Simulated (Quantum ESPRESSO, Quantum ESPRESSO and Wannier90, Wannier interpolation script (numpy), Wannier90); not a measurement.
# honeycomb Sb sheet capped with Br on both sides: intrinsic spin Hall effect

Wanted: a Wannier model of honeycomb Sb sheet capped with Br on both sides with spin–orbit coupling and its spin Hall conductivity.

Method: PBE, plane waves, spinors with spin–orbit coupling; Wannier interpolation, in Quantum ESPRESSO and Wannier90.

### 1. The structure

The cell holds 4 atoms: 2 Sb and 2 Br. Cell: a = 5.097 Å, b = 5.097 Å, c = 18.330 Å, α = 90.0°, β = 90.0°, γ = 120.0°. own sheet built from covalent radii, 13 A of vacuum; start for a relaxation. Vacuum lies along c.

 

### 2. Coarse relaxation

The built sheet is only a guess, so atoms and in-plane cell are relaxed first, cheaply: no spin–orbit coupling and a coarse mesh. The height of the cell is held.

Input file relax.in:

```
&control
  calculation = 'vc-relax', prefix = 'w', outdir = './tmp', pseudo_dir = './pseudo', forc_conv_thr = 2e-03, etot_conv_thr = 1e-5, nstep = 45
/
&system
  ibrav = 0, nat = 4, ntyp = 2
  ecutwfc = 72
  occupations = 'smearing', smearing = 'fd', degauss = 0.003675
/
&electrons
  conv_thr = 1e-09, mixing_beta = 0.4, electron_maxstep = 100
/
&ions
/
&cell
  cell_dofree = '2Dxy', press_conv_thr = 2.0
/
CELL_PARAMETERS angstrom
 5.0965720000 0.0000000000 0.0000000000
 -2.5482860000 4.4137610000 0.0000000000
 0.0000000000 0.0000000000 18.3300000000
ATOMIC_SPECIES
 Sb 1.0 Sb.upf
 Br 1.0 Br.upf
ATOMIC_POSITIONS crystal
 Sb 0.3333333300 0.6666666700 0.5040916500
 Sb 0.6666666700 0.3333333300 0.4959083500
 Br 0.3333333300 0.6666666700 0.6453900700
 Br 0.6666666700 0.3333333300 0.3546099300
K_POINTS automatic
 4 4 1 0 0 0
```

Command:

```console
$ OMP_NUM_THREADS=1 mpirun -n 4 pw.x -nk 4 -in relax.in > relax.out
```

What it wrote:

```text
[excerpt: banner, timings and solver notes left out]
Program PWSCF v.7.5 starts
     bravais-lattice index     =            0
     lattice parameter (alat)  =       9.6311  a.u.
     unit-cell volume          =    2782.5696 (a.u.)^3
     number of atoms/cell      =            4
     number of atomic types    =            2
     number of electrons       =        44.00
     number of Kohn-Sham states=           26
[...]
Called by electrons:
     Called by c_bands:
     Called by *egterg:
     Called by h_psi:
                                        0.00s GPU  (     618 calls)
     General routines
     Parallel routines
=------------------------------------------------------------------------------=
   JOB DONE.
=------------------------------------------------------------------------------=
=------------------------------------------------------------------------------=
   JOB DONE.
=------------------------------------------------------------------------------=
[key lines of the parts left out:]
!    total energy              =    -426.83217715 Ry
the Fermi energy is    -1.4604 ev
convergence has been achieved in  12 iterations
```

It took 5 min on 4 MPI ranks of Arm Neoverse V1, shared host.

Over 15 geometries the lattice constant goes from 5.097 to 5.166 Å and the thickness between the outer atoms from 5.33 to 5.02 Å; the total force ends at 0.0091 eV/Å.

### 3. Relaxation

A finer mesh and a tighter force limit carry the relaxation on; a new start also renews the basis for the changed cell.

Input file relax.in:

```
&control
  calculation = 'vc-relax', prefix = 'w', outdir = './tmp', pseudo_dir = './pseudo', forc_conv_thr = 4e-04, etot_conv_thr = 1e-5, nstep = 45
/
&system
  ibrav = 0, nat = 4, ntyp = 2
  ecutwfc = 72
  occupations = 'smearing', smearing = 'fd', degauss = 0.003675
/
&electrons
  conv_thr = 1e-09, mixing_beta = 0.4, electron_maxstep = 100
/
&ions
/
&cell
  cell_dofree = '2Dxy', press_conv_thr = 0.5
/
CELL_PARAMETERS angstrom
 5.1657111479 0.0000000000 0.0000000000
 -2.5828555739 4.4736370827 0.0000000000
 0.0000000000 0.0000000000 18.3300000000
ATOMIC_SPECIES
 Sb 1.0 Sb.upf
 Br 1.0 Br.upf
ATOMIC_POSITIONS crystal
 Sb 0.3333333333 0.6666666667 0.4963340867
 Sb 0.6666666667 0.3333333333 0.5036659133
 Br 0.3333333333 0.6666666667 0.6370275749
 Br 0.6666666667 0.3333333333 0.3629724251
K_POINTS automatic
 5 5 1 0 0 0
```

What it wrote:

```text
[excerpt: banner, timings and solver notes left out]
[banner, memory and clock lines left out]
     bravais-lattice index     =            0
     lattice parameter (alat)  =       9.7618  a.u.
     unit-cell volume          =    2858.5773 (a.u.)^3
     number of atoms/cell      =            4
     number of atomic types    =            2
     number of electrons       =        44.00
     number of Kohn-Sham states=           26
[...]
total   stress  (Ry/bohr**3)                   (kbar)     P=       -0.56
   0.00000111  -0.00000000   0.00000000            0.16       -0.00        0.00
  -0.00000000   0.00000111   0.00000000           -0.00        0.16        0.00
   0.00000000   0.00000000  -0.00001370            0.00        0.00       -2.01
     XML data file, charge density, pseudopotentials, collected wavefunctions
                                        0.00s GPU  (     726 calls)
                                        0.00s GPU  (     726 calls)
[key lines of the parts left out:]
!    total energy              =    -426.83481753 Ry
the Fermi energy is    -1.4375 ev
convergence has been achieved in  12 iterations
```

The job ended after 5.3 min (4 MPI ranks; 21 min of CPU time).

Over 10 geometries the lattice constant goes from 5.166 to 5.181 Å and the thickness between the outer atoms from 5.02 to 5.04 Å; the total force ends at 0.0088 eV/Å.

### 4. Self-consistent run

A spin Hall current needs spin–orbit coupling here, so the states are spinors from the start. The run fixes the density and the energy scale for the windows of the Wannier step.

Input file scf.in:

```
&control
  calculation = 'scf', prefix = 'w', outdir = './tmp', pseudo_dir = './pseudo'
/
&system
  ibrav = 0, nat = 4, ntyp = 2
  ecutwfc = 68
  occupations = 'smearing', smearing = 'fd', degauss = 0.003675
  nbnd = 55
  noncolin = .true., lspinorb = .true.
/
&electrons
  conv_thr = 1e-09, mixing_beta = 0.4, mixing_mode = 'plain', electron_maxstep = 100
/
CELL_PARAMETERS angstrom
 5.18136225 0.00000000 0.00000000
 -2.59068112 4.48719133 0.00000000
 0.00000000 0.00000000 18.33000000
ATOMIC_SPECIES
 Sb 1.0 Sb.upf
 Br 1.0 Br.upf
ATOMIC_POSITIONS crystal
 Sb 0.33333333 0.66666667 0.49689037
 Sb 0.66666667 0.33333333 0.50310963
 Br 0.33333333 0.66666667 0.63734877
 Br 0.66666667 0.33333333 0.36265123
K_POINTS automatic
 5 5 1 0 0 0
```

Command:

```console
$ OMP_NUM_THREADS=1 mpirun -n 4 pw.x -nk 4 -in scf.in > scf.out
```

What it wrote:

```text
[excerpt: banner, timings and solver notes left out]
[banner, memory and clock lines left out]
     bravais-lattice index     =            0
     lattice parameter (alat)  =       9.7914  a.u.
     unit-cell volume          =    2875.9254 (a.u.)^3
     number of atoms/cell      =            4
     number of atomic types    =            2
     number of electrons       =        44.00
     number of Kohn-Sham states=           55
     kinetic-energy cutoff     =      68.0000  Ry
     charge density cutoff     =     272.0000  Ry
     scf convergence threshold =      1.0E-09
     mixing beta               =       0.4000
     number of iterations used =            8  plain     mixing
     Exchange-correlation= PBE
                           (   1   4   3   4   0   0   0)
     Non magnetic calculation with spin-orbit
     celldm(1)=   9.791356  celldm(2)=   0.000000  celldm(3)=   0.000000
     celldm(4)=   0.000000  celldm(5)=   0.000000  celldm(6)=   0.000000
     crystal axes: (cart. coord. in units of alat)
               a(1) = (   1.000000   0.000000   0.000000 )
               a(2) = (  -0.500000   0.866025   0.000000 )
               a(3) = (   0.000000   0.000000   3.537680 )
     reciprocal axes: (cart. coord. in units 2 pi/alat)
               b(1) = (  1.000000  0.577350 -0.000000 )
               b(2) = (  0.000000  1.154701  0.000000 )
               b(3) = (  0.000000 -0.000000  0.282671 )
     PseudoPot. # 1 for Sb read from file:
     ./pseudo/Sb.upf
     Pseudo is Norm-conserving + core correction, Zval = 15.0
     Generated using ONCVPSP code by D. R. Hamann
     PseudoPot. # 2 for Br read from file:
     ./pseudo/Br.upf
     Pseudo is Norm-conserving + core correction, Zval =  7.0
     Generated using ONCVPSP code by D. R. Hamann
     atomic species   valence    mass     pseudopotential
     Sb               15.00     1.00000     Sb( 1.00)
     Br                7.00     1.00000     Br( 1.00)
     12 Sym. Ops., with inversion, found
   Cartesian axes
     site n.     atom                  positions (alat units)
         1        Sb     tau(   1) = (  -0.0000000   0.5773503   1.7578390  )
         2        Sb     tau(   2) = (   0.5000000   0.2886751   1.7798407  )
         3        Br     tau(   3) = (  -0.0000000   0.5773503   2.2547358  )
         4        Br     tau(   4) = (   0.5000000   0.2886751   1.2829439  )
     number of k points=     5  Fermi-Dirac smearing, width (Ry)=  0.0037
                       cart. coord. in units 2pi/alat
[... cut ...]
    -3.3782  -3.3782  -3.0081  -3.0081  -0.8419  -0.8419  -0.4227  -0.4227
    -0.3836  -0.3836   0.6905   0.6905   2.6148   2.6148   3.2808
          k = 0.0000 0.2309 0.0000 ( 27230 PWs)   bands (ev):
   -31.9080 -31.9080 -31.9006 -31.9006 -31.8556 -31.8556 -31.8173 -31.8173
   -30.6861 -30.6861 -30.6625 -30.6625 -30.6463 -30.6463 -30.6270 -30.6270
   -30.6005 -30.6005 -30.5422 -30.5422 -16.7868 -16.7868 -16.6686 -16.6686
   -12.3775 -12.3775  -9.2759  -9.2759  -6.0518  -6.0518  -5.4765  -5.4765
    -5.2394  -5.2394  -4.6380  -4.6380  -4.3145  -4.3145  -4.1102  -4.1102
    -3.3512  -3.3512  -3.0684  -3.0684  -0.6656  -0.6656  -0.1811  -0.1811
     0.1627   0.1627   0.7057   0.7057   2.9028   2.9028   3.5075
          k = 0.0000 0.4619 0.0000 ( 27212 PWs)   bands (ev):
   -31.9071 -31.9071 -31.9030 -31.9030 -31.8468 -31.8468 -31.8263 -31.8263
   -30.6848 -30.6848 -30.6714 -30.6714 -30.6447 -30.6447 -30.6375 -30.6375
   -30.5750 -30.5750 -30.5472 -30.5472 -16.7399 -16.7399 -16.6785 -16.6785
   -11.8668 -11.8668 -10.3701 -10.3701  -5.9903  -5.9903  -5.7540  -5.7540
    -5.4926  -5.4926  -4.4776  -4.4776  -4.2660  -4.2660  -4.1638  -4.1638
    -3.3501  -3.3501  -3.0327  -3.0327  -0.1594  -0.1594   0.1840   0.1840
     1.0349   1.0349   1.6213   1.6213   3.4990   3.4990   4.0389
          k = 0.2000 0.3464 0.0000 ( 27217 PWs)   bands (ev):
   -31.9075 -31.9075 -31.9024 -31.9024 -31.8489 -31.8489 -31.8241 -31.8241
   -30.6849 -30.6849 -30.6693 -30.6693 -30.6492 -30.6492 -30.6316 -30.6316
   -30.5812 -30.5812 -30.5451 -30.5451 -16.7505 -16.7505 -16.6750 -16.6750
   -12.0060 -12.0060 -10.1188 -10.1188  -6.0004  -6.0004  -5.8925  -5.8925
    -5.4209  -5.4209  -4.3804  -4.3804  -4.3035  -4.3035  -4.0948  -4.0948
    -3.4209  -3.4209  -2.6659  -2.6659  -0.6565  -0.6565   0.0437   0.0437
     0.6287   0.6287   1.6722   1.6722   3.4582   3.4583   4.0898
          k = 0.2000 0.5774 0.0000 ( 27221 PWs)   bands (ev):
   -31.9073 -31.9073 -31.9033 -31.9033 -31.8422 -31.8422 -31.8311 -31.8311
   -30.6849 -30.6849 -30.6707 -30.6707 -30.6528 -30.6528 -30.6330 -30.6330
   -30.5677 -30.5677 -30.5501 -30.5501 -16.7176 -16.7176 -16.6894 -16.6894
   -11.5193 -11.5193 -10.8444 -10.8444  -6.1658  -6.1658  -5.8362  -5.8362
    -5.6180  -5.6180  -4.3996  -4.3996  -4.3023  -4.3023  -4.0543  -4.0543
    -3.4995  -3.4995  -2.2164  -2.2164  -0.5242  -0.5242   0.2566   0.2566
     0.7378   0.7378   2.8815   2.8815   3.1136   3.1136   3.8346
     the Fermi energy is    -1.4916 ev
!    total energy              =    -426.71551586 Ry
     estimated scf accuracy    <          5.2E-10 Ry
     smearing contrib. (-TS)   =      -0.00000003 Ry
     internal energy E=F+TS    =    -426.71551583 Ry
     The total energy is F=E-TS. E is the sum of the following terms:
     one-electron contribution =   -1102.01849255 Ry
     hartree contribution      =     556.34644442 Ry
     xc contribution           =    -111.47795840 Ry
     ewald contribution        =     230.43449070 Ry
     convergence has been achieved in  10 iterations
     XML data file, charge density, pseudopotentials, collected wavefunctions
                                        0.00s GPU  (     135 calls)
                                        0.00s GPU  (     135 calls)
```

It took 2.7 min on 4 MPI ranks.

Read from the output:

- Fermi energy: -1.492 eV

The run, held to time reversal, converged; its Fermi energy lies at -1.49 eV on this program's zero.

### 5. States along a path

A path that lies mostly off the mesh serves as the test of the interpolation.

Input file bands.in:

```
&control
  calculation = 'bands', prefix = 'w', outdir = './tmp', pseudo_dir = './pseudo', verbosity = 'low'
/
&system
  ibrav = 0, nat = 4, ntyp = 2
  ecutwfc = 68
  occupations = 'smearing', smearing = 'fd', degauss = 0.003675
  nbnd = 55
  noncolin = .true., lspinorb = .true.
/
&electrons
  conv_thr = 1e-09, mixing_beta = 0.4, mixing_mode = 'plain', electron_maxstep = 100, diago_full_acc = .true.
/
CELL_PARAMETERS angstrom
 5.18136225 0.00000000 0.00000000
 -2.59068112 4.48719133 0.00000000
 0.00000000 0.00000000 18.33000000
ATOMIC_SPECIES
 Sb 1.0 Sb.upf
 Br 1.0 Br.upf
ATOMIC_POSITIONS crystal
 Sb 0.33333333 0.66666667 0.49689037
 Sb 0.66666667 0.33333333 0.50310963
 Br 0.33333333 0.66666667 0.63734877
 Br 0.66666667 0.33333333 0.36265123
K_POINTS crystal_b
4
 0.00000000 0.00000000 0.00000000 10
 0.50000000 -0.00000000 0.00000000 10
 0.33333333 0.33333333 0.00000000 10
 0.00000000 0.00000000 0.00000000 10
```

Command:

```console
$ OMP_NUM_THREADS=1 mpirun -n 4 pw.x -nk 4 -in bands.in > bands.out
```

What it wrote:

```text
[excerpt: banner, timings and solver notes left out]
[banner, memory and clock lines left out]
     bravais-lattice index     =            0
     lattice parameter (alat)  =       9.7914  a.u.
     unit-cell volume          =    2875.9254 (a.u.)^3
     number of atoms/cell      =            4
     number of atomic types    =            2
     number of electrons       =        44.00
     number of Kohn-Sham states=           55
     kinetic-energy cutoff     =      68.0000  Ry
     charge density cutoff     =     272.0000  Ry
     Exchange-correlation= PBE
[...]
-31.9084 -31.9084 -31.8988 -31.8988 -31.8599 -31.8599 -31.8128 -31.8128
   -30.6873 -30.6873 -30.6527 -30.6527 -30.6428 -30.6428 -30.6215 -30.6215
   -30.6209 -30.6209 -30.5412 -30.5412 -16.8109 -16.8109 -16.6676 -16.6676
   -12.5714 -12.5714  -8.6067  -8.6067  -5.8646  -5.8646  -5.4395  -5.4395
    -5.0902  -5.0902  -5.0553  -5.0553  -4.3749  -4.3749  -4.0573  -4.0573
    -3.3783  -3.3783  -3.0082  -3.0082  -0.8420  -0.8420  -0.4228  -0.4228
    -0.3837  -0.3837   0.6904   0.6904   2.6147   2.6147   3.2805
     XML data file, pseudopotentials, collected wavefunctions
                                        0.00s GPU  (     614 calls)
                                        0.00s GPU  (     614 calls)
```

It took 11 min on 4 MPI ranks.

### 6. Non-self-consistent run

This interface needs every point of a uniform mesh, without symmetry, and many empty states for the outer window.

Input file nscf.in:

```
&control
  calculation = 'nscf', prefix = 'w', outdir = './tmp', pseudo_dir = './pseudo', verbosity = 'low'
/
&system
  ibrav = 0, nat = 4, ntyp = 2
  ecutwfc = 68
  occupations = 'smearing', smearing = 'fd', degauss = 0.003675
  nbnd = 127
  noncolin = .true., lspinorb = .true.
  nosym = .true., noinv = .true.
/
&electrons
  conv_thr = 1e-09, mixing_beta = 0.4, mixing_mode = 'plain', electron_maxstep = 100, diago_full_acc = .true.
/
CELL_PARAMETERS angstrom
 5.18136225 0.00000000 0.00000000
 -2.59068112 4.48719133 0.00000000
 0.00000000 0.00000000 18.33000000
ATOMIC_SPECIES
 Sb 1.0 Sb.upf
 Br 1.0 Br.upf
ATOMIC_POSITIONS crystal
 Sb 0.33333333 0.66666667 0.49689037
 Sb 0.66666667 0.33333333 0.50310963
 Br 0.33333333 0.66666667 0.63734877
 Br 0.66666667 0.33333333 0.36265123
K_POINTS crystal
9
 0.0000000000 0.0000000000 0.0000000000 0.11111111
 0.0000000000 0.3333333333 0.0000000000 0.11111111
 0.0000000000 0.6666666667 0.0000000000 0.11111111
 ... (the rest of the uniform mesh)
```

Command:

```console
$ OMP_NUM_THREADS=1 mpirun -n 4 pw.x -nk 4 -in nscf.in > nscf.out
```

What it wrote:

```text
[excerpt: banner, timings and solver notes left out]
[banner, memory and clock lines left out]
     bravais-lattice index     =            0
     lattice parameter (alat)  =       9.7914  a.u.
     unit-cell volume          =    2875.9254 (a.u.)^3
     number of atoms/cell      =            4
     number of atomic types    =            2
     number of electrons       =        44.00
     number of Kohn-Sham states=          127
     kinetic-energy cutoff     =      68.0000  Ry
     charge density cutoff     =     272.0000  Ry
[...]
8.0407   8.0407   8.2452   8.2452   8.2660   8.2660   8.6126   8.6126
     9.2502   9.2502   9.5524   9.5524   9.6167   9.6167  10.0218  10.0218
    10.3686  10.3686  10.3917  10.3917  10.9690  10.9690  10.9749  10.9749
    11.0637  11.0637  11.1391  11.1391  11.1768  11.1768  11.2764  11.2764
    11.7633  11.7633  12.2737  12.2737  12.3560  12.3560  12.3720
     the Fermi energy is    -1.3056 ev
     (compare with:    -1.4916 eV, computed in scf)
     XML data file, pseudopotentials, collected wavefunctions
                                        0.00s GPU  (     334 calls)
                                        0.00s GPU  (     334 calls)
```

Elapsed: 19 min, on 4 MPI ranks; 77 min of CPU time.

### 7. Overlaps, projections and spin matrices

Overlaps between neighbouring points give spreads and the position operator; the spin matrices serve the spin current.

Input file pw2wan.in:

```
&inputpp
  outdir = './tmp', prefix = 'w', seedname = 'w'
  write_mmn = .true., write_amn = .true., write_spn = .true., spn_formatted = .true.
/
```

Command:

```console
$ OMP_NUM_THREADS=1 mpirun -n 4 pw2wannier90.x -in pw2wan.in > pw2wannier90.out
```

What it wrote:

```text
[excerpt: banner, timings and solver notes left out]
[banner, memory and clock lines left out]
     Reading nscf_save data
     ./tmp/w.save/
     IMPORTANT: XC functional enforced from input :
     Exchange-correlation= PBE
                           (   1   4   3   4   0   0   0)
     Any further DFT definition will be discarded
     Please, verify this is what you really want
     Reading collected, re-writing distributed wavefunctions
      Spin CASE ( non-collinear )
  Wannier mode is: standalone
  -----------------
  *** Reading nnkp
  -----------------
[...]
-0.000005    0.577353    1.757838  1  1  1    1.000000
[... cut ...]
  *** Compute  A projections
  Number of local k points =        9
  AMN calculated
  ---------------
  *** Compute  M
  ---------------
  Number of local k points =        9
  MMN calculated
  ------------------
  *** Compute  Spin
  ------------------
  Number of local k points =        9
  SPIN calculated
  *** Orbital terms are not computed
  *** SHC terms are not computed
  ----------------
  *** Write bands
  ----------------
  *** Plot info is not printed
  *** Parity info is not printed
  ------------
  *** Stop pp
  ------------
     Internal routines:
     Internal routines:
```

Run time: 66 s. Hardware: 4 MPI ranks; 4.4 min of CPU time.

(Continued in part 2 of 2.)

[Logs and program files are shortened in this print: banners, set-up blocks, solver, clock and traceback lines can be left out without a mark of their own.]

[Logs are printed without paths, hosts, clocks, repeated set-up lines and the standing remarks that a program may print on its own settings, such as how far it seeks lower states.]

[Hosts, paths, dates, database ids (printed as entryN), source tags and the programs' standing remarks are cut or masked in the printed files.]

[Where a cell is said to come from a database of computed structures, the database is the Materials Project.]

[Lattice constants of own cells that a recipe calls measured were typed without a cited source.]
